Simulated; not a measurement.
# Calculated records

Current across vacuum gaps: Pd(111) / 4.75 Å vacuum / Pd(111) and others. The cell holds 22 atoms: 22 Pd. Its edges and angles: a = 2.751 Å, b = 2.751 Å, c = 63.666 Å, α = 90.0°, β = 90.0°, γ = 120.0°. It derives from Pd. Regions: left lead, 11 atoms (11 Pd); right lead, 11 atoms (11 Pd). Vacuum lies along c. The calculation used plane-wave DFT, LDA, PAW files; density and current solved under bias between two reservoirs (Landauer), atoms on ideal sites; PAW set soft_1, with cutoff 420 eV, 8×8×1 k-mesh, Fermi-Dirac occupations, smearing width 0.1 eV, left face Pd(111), right face Pd(111), gap 4.75 A, plane to plane, PAW set soft 1 in one of its runs. The I/V at 0.6 V, gap 3.25 Å is 0.4469 G0 per cell and the I/V at 0.6 V, gap 4.75 Å is 0.07416 G0 per cell. The I/V at 0.6 V, gap 6.5 Å is 0.002132 G0 per cell, the decay constant β over all gaps is 1.66 Å⁻¹ and the decay constant β between the two widest gaps is 2.03 Å⁻¹. The apparent barrier ħ²β²/8m from the widest gaps is 3.92 eV. It took 3 runs, 20 min in all on 4 threads of Arm Neoverse V1, shared host (the runs of this entry). Between the two widest gaps the current (at 0.6 V) falls by a factor of 7.6 per ångström (β = 2.0 Å⁻¹), an apparent barrier of 3.9 eV. The gaps are counted from plane to plane of nuclei. The program's warnings: xc potential rough in thin density. On every other k-point the current at 6.5 Å differs by up to 5.0 % (at 0.6 V), a sign, though no proof, that the mesh serves.

[Hosts, paths, dates, database ids (printed as entryN), source tags and the programs' standing remarks are cut or masked in the printed files.]
